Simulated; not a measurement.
# Stack of 1T-ZnBr2 under 2H-WSe2, shifted by a third of the diagonal in a perpendicular field, part 4 of 4

What dipole does a perpendicular field induce in the stack of 1T-ZnBr2 under 2H-WSe2, shifted by a third of the diagonal, and does the gap follow? A positive field points along +c.

Plane-wave DFT, RPBE-D3(BJ), built-in PAW (the session's first sound run).

So far. Step 19 (Same geometry, cutoff 420 eV, functional HSE06 (run 2)): The dipole is -0.0643 e·Å. Step 21 (Response at this level): The induced dipole is that of a conductor 10.31 Å thick.

### 22. The same run with other settings

This step: plane-wave DFT, RPBE-D3(BJ), built-in PAW.

A run with a changed input: it repeats the earlier run at 0.1 V/Å with kpoints.mp_grid.grid from [18, 18, 1] to [12, 12, 1].

Contents of input.yaml:

```yaml
crystal:
  lattice:
    - [3.2523508063, 0.0, 0.0]
    - [-1.6261754032, 2.8166184203, 0.0]
    - [0.0, 0.0, 27.2185130864]
  atoms:
    - { symbol: Br, position: [0.6666666667, 0.3333333333, 0.3306572983] }
    - { symbol: Zn, position: [0.0, 0.0, 0.3903310033] }
    - { symbol: Br, position: [0.3333333333, 0.6666666667, 0.4499300358] }
    - { symbol: Se, position: [0.6666666667, 0.3333333333, 0.5479670258] }
    - { symbol: W, position: [0.3333333333, 0.6666666667, 0.6086290533] }
    - { symbol: Se, position: [0.6666666667, 0.3333333333, 0.6693427017] }
kpoints:
  mp_grid: { grid: [12, 12, 1] }
  band_path:
    path: [[0, 0, 0], [0.5, 0, 0], [0.33333333, 0.33333333, 0], [0, 0, 0]]
    npoints: 16
hamiltonian:
  xc: rpbe
  dispersion: d3bj
scf:
  occupations: { method: fermi_dirac, width: 0.02585 }
  convergence: { dr2_threshold: 1.0e-10 }
efield:
  axis: 3
  dipole_correction: true
  ramp_position: 0.97
  ramp_width: 0.06
  amplitude: 0.1
output:
  write_potential: true
  write_density: true
  volumetric_format: npy
```

The run is started by

```bash
$ dft run input.yaml --threads 4 --pin off --max-ram 6144MiB --backend cpu --events-out ev --progress --plain --runs-dir out
```

Numbers of over 12 decimals in the logs are rounded to 6 here.

The log of the run:

```text
[...]
Crystal: 6 atoms, lattice volume = 249.339 Å³
Basis set: ecut = 420 eV, 4987 PW (Γ)
Bands: 44, of which v1, the nominal top of the filled ones, is band 36 counted from 1 (35 counted from 0)
Symmetry: 6 space group operations
[...]
k-points: 19 of 144 (time reversal used)
[...]
SCF iter   1: F=—  HF=-30265.523611 eV  |F-HF|=—  |Δ(HF+E_count)|=         —  Δρ=2.23e-2  dr2=2.65e0  ethr=3.10e-3  p=0.058 e·Å  D=4.24e-2 V/Å  ΔV_dip=-1.15 eV  dr2_dipole=2.95e-2  V_vac-E_F(+/−)=6.00/4.66 eV  ⟨swp⟩=13.0  Hψ=4510  notcnv=0
[...]
SCF iter  15: F=-30264.914497 eV  HF=-30264.914497 eV  |F-HF|=4.00e-11  |Δ(HF+E_count)|=  3.27e-11  Δρ=1.57e-7  dr2=7.34e-11  ethr=1.00e-12  p=0.041 e·Å  D=2.97e-2 V/Å  ΔV_dip=-0.81 eV  dr2_dipole=6.23e-12  V_vac-E_F(+/−)=4.80/3.11 eV  ⟨swp⟩=12.9  Hψ=3570  notcnv=0
SCF 1 converged in 15 iterations: F = -30264.914497 eV  dr2 = 7.34e-11
[...]
SCF converged after 15 iterations
Free energy (F): -30264.914497 eV
[...]
Internal energy: -30264.914497 eV  (E = F + TS)
E sigma→0 (E₀):  -30264.914497 eV
Fermi energy:    3.454194 eV
Dipole field:    D = 0.029736 V/Å  (p = 0.040974 e·Å, saw-weighted, corrected)
Work function:   not extracted (applied field tilts the vacuum); planar V_es + V_field profile in the machine report
[...]
--- Band table (eV; the first three rows and the last of 19) ---
  k-point 0: bands = [... 32 lower, 1.6176, 1.9830, 1.9830, 2.4094, 5.6978, 5.6978, 5.7597, 5.9301, ... 4 higher]
  k-point 1: bands = [... 32 lower, 1.4715, 1.6157, 1.9127, 2.4163, 5.3846, 5.5016, 5.7632, 5.9157, ... 4 higher]
  k-point 2: bands = [... 32 lower, 1.1095, 1.4979, 1.7273, 2.1592, 4.9124, 5.3124, 5.4484, 6.3411, ... 4 higher]
  k-point 18: bands = [... 32 lower, -0.3008, 0.0849, 0.4193, 2.5807, 4.3278, 4.8943, 5.8710, 6.2470, ... 4 higher]
```

Elapsed: 17 s, on 4 threads of Arm Neoverse V1, shared host; peak memory 0.73 GiB; 66 s of CPU time.

| quantity | this run | earlier run | difference |
| --- | --- | --- | --- |
| dipole along the normal (e·Å) | 0.04097 | 0.04097 | 6.1e-7 |
| gap along the path (eV) | 1.747 | 1.747 | -1.3e-5 |
| smallest direct gap along the path (eV) | 1.747 | 1.747 | -1.3e-5 |
| gap on the k-mesh (eV) | 1.747 | 1.747 | -1.4e-5 |

Nothing in the table moves by 0.01 in its unit (for the dipole 0.5 % and 5e-5 e·Å).

The change did no harm here.

### 23. A changed input

Another changed input: it repeats the earlier run at 0.1 V/Å with crystal.symmetry to detect: false and scf.convergence.dr2_threshold from 1e-10 to 1e-09.

input.yaml, as its differences from that of step 22:

```diff
@@ -12,4 +12,5 @@
     - { symbol: Se, position: [0.6666666667, 0.3333333333, 0.6693427017] }
+  symmetry: { detect: false }
 kpoints:
-  mp_grid: { grid: [12, 12, 1] }
+  mp_grid: { grid: [18, 18, 1] }
   band_path:
@@ -22,3 +23,3 @@
   occupations: { method: fermi_dirac, width: 0.02585 }
-  convergence: { dr2_threshold: 1.0e-10 }
+  convergence: { dr2_threshold: 1.0e-09 }
 efield:
```

The log of the run:

```text
[...]
Crystal: 6 atoms, lattice volume = 249.339 Å³
Basis set: ecut = 420 eV, 4987 PW (Γ)
Bands: 44, of which v1, the nominal top of the filled ones, is band 36 counted from 1 (35 counted from 0)
Symmetry: 1 space group operations
k-points: 164 of 324 (time reversal used)
[...]
SCF iter   1: F=—  HF=-30265.524291 eV  |F-HF|=—  |Δ(HF+E_count)|=         —  Δρ=2.23e-2  dr2=2.65e0  ethr=3.10e-3  p=0.058 e·Å  D=4.24e-2 V/Å  ΔV_dip=-1.15 eV  dr2_dipole=2.99e-2  V_vac-E_F(+/−)=5.99/4.65 eV  ⟨swp⟩=12.9  Hψ=39277  notcnv=0  defer=1
[...]
SCF iter  14: F=-30264.914511 eV  HF=-30264.914511 eV  |F-HF|=9.93e-10  |Δ(HF+E_count)|=   1.04e-9  Δρ=2.26e-7  dr2=9.15e-10  ethr=1.39e-12  p=0.041 e·Å  D=2.97e-2 V/Å  ΔV_dip=-0.81 eV  dr2_dipole=1.85e-10  V_vac-E_F(+/−)=4.79/3.11 eV  ⟨swp⟩=3.0  Hψ=18487  notcnv=0
SCF 1 converged in 14 iterations: F = -30264.914511 eV  dr2 = 9.15e-10
[...]
SCF converged after 14 iterations
Free energy (F): -30264.914511 eV
[...]
Internal energy: -30264.914511 eV  (E = F + TS)
E sigma→0 (E₀):  -30264.914511 eV
Fermi energy:    3.454917 eV
Dipole field:    D = 0.029718 V/Å  (p = 0.040949 e·Å, saw-weighted, corrected)
Work function:   not extracted (applied field tilts the vacuum); planar V_es + V_field profile in the machine report
[...]
--- Band table (eV; the first three rows and the last of 164) ---
  k-point 0: bands = [... 32 lower, 1.6177, 1.9830, 1.9830, 2.4094, 5.6978, 5.6978, 5.7597, 5.9301, ... 4 higher]
  k-point 1: bands = [... 32 lower, 1.5508, 1.7524, 1.9513, 2.4268, 5.5226, 5.6613, 5.7744, 5.8774, ... 4 higher]
  k-point 2: bands = [... 32 lower, 1.3676, 1.5975, 1.8609, 2.3717, 5.2222, 5.3721, 5.6725, 6.0399, ... 4 higher]
  k-point 163: bands = [... 32 lower, 0.4076, 1.0453, 1.5285, 1.7287, 4.7355, 5.2024, 5.5307, 6.5164, ... 4 higher]
```

Run time: 88 s. Hardware: 4 threads; peak memory 1.9 GiB; 5.8 min of CPU time.

This step gave:

| Quantity | Value |
| --- | --- |
| gap on the k-mesh | 1.747 eV |
| dipole along the normal | 0.04095 e·Å |
| gap along the path | 1.747 eV |
| smallest direct gap along the path | 1.747 eV |
| gap, the smaller of path and mesh | 1.747 eV |

The electronic bands at the labelled points (eV, zero at the Fermi level of the run, which the smearing sets inside the gap):

| point | band 33 | band 34 | band 35 | band 36 | band 37 | band 38 | band 39 | band 40 |
| --- | --- | --- | --- | --- | --- | --- | --- | --- |
| Γ | -1.84 | -1.47 | -1.47 | -1.05 | 2.24 | 2.24 | 2.30 | 2.48 |
| halfway | -2.47 | -2.30 | -1.95 | -1.81 | 1.31 | 1.70 | 2.13 | 2.96 |
| M | -3.05 | -2.41 | -1.93 | -1.73 | 1.28 | 1.75 | 2.08 | 3.06 |
| halfway | -3.43 | -3.28 | -2.87 | -1.26 | 1.46 | 1.59 | 2.45 | 2.69 |
| K | -3.76 | -3.37 | -3.04 | -0.87 | 0.87 | 1.44 | 2.42 | 2.79 |
| halfway | -2.94 | -2.75 | -2.04 | -1.66 | 1.02 | 1.76 | 1.99 | 2.91 |
| Γ | -1.84 | -1.47 | -1.47 | -1.05 | 2.24 | 2.24 | 2.30 | 2.48 |

| quantity | this run | earlier run | difference |
| --- | --- | --- | --- |
| dipole along the normal (e·Å) | 0.04095 | 0.04097 | -2.4e-5 |
| gap along the path (eV) | 1.747 | 1.747 | 1.0e-6 |
| smallest direct gap along the path (eV) | 1.747 | 1.747 | 1.0e-6 |
| gap on the k-mesh (eV) | 1.747 | 1.747 | 8.8e-7 |

Nothing in the table moves by 0.01 in its unit (for the dipole 0.5 % and 5e-5 e·Å). The run took 14 SCF cycles against 15.

The path shows a direct gap of 1.75 eV (valence top at K, conduction bottom at K).

### 24. Results

| Item | Value |
| --- | --- |
| gap without field | 1.75 eV |
| ionisation energy, upper face | 5.03 eV |
| electron affinity, upper face | 3.28 eV |
| step between the vacuum levels | 0.240 eV |
| equivalent conductor thickness, atoms held | 10.5 Å |
| equivalent conductor thickness, LDA | 10.6 Å |
| equivalent conductor thickness, PBE | 10.5 Å |
| equivalent conductor thickness, r2SCAN | 10.4 Å |
| equivalent conductor thickness, HSE06 | 10.3 Å |

What this shows: The induced dipole equals that of a perfect conductor 10.50 Å thick, while the outer atoms lie 9.22 Å apart; an out-of-plane ε follows only once a thickness t is chosen, by 1 − 1/ε = 10.50 Å / t. The two faces differ: the vacuum level above lies 0.24 eV higher than the one below. The gap stays within 0.01 eV of 1.75 eV over the fields run, up to 0.5 V/Å in size. Across the functionals the thickness runs from 10.31 to 10.55 Å; those runs use a coarser k-mesh, so they are to be compared with each other. Semilocal functionals give gaps that are too small, and excitons are not included. Spin-orbit coupling is left out, which matters for the bands of elements this heavy. RPBE with D3(BJ) overbinds, and the relaxed cell is some per cent too small. With this functional, D3(BJ) tends to leave the relaxed cell short of measured lattice constants, by some per cent.

[Logs are printed without paths, hosts, clocks, repeated set-up lines and the standing remarks that a program may print on its own settings, such as how far it seeks lower states.]

[Hosts, paths, dates, database ids (printed as entryN), source tags and the programs' standing remarks are cut or masked in the printed files.]

[Maps of the electrostatic potential energy from the program leave out the sawtooth potential of an applied field or a dipole correction, so their vacuum need not be flat; planar profiles and work functions include it.]
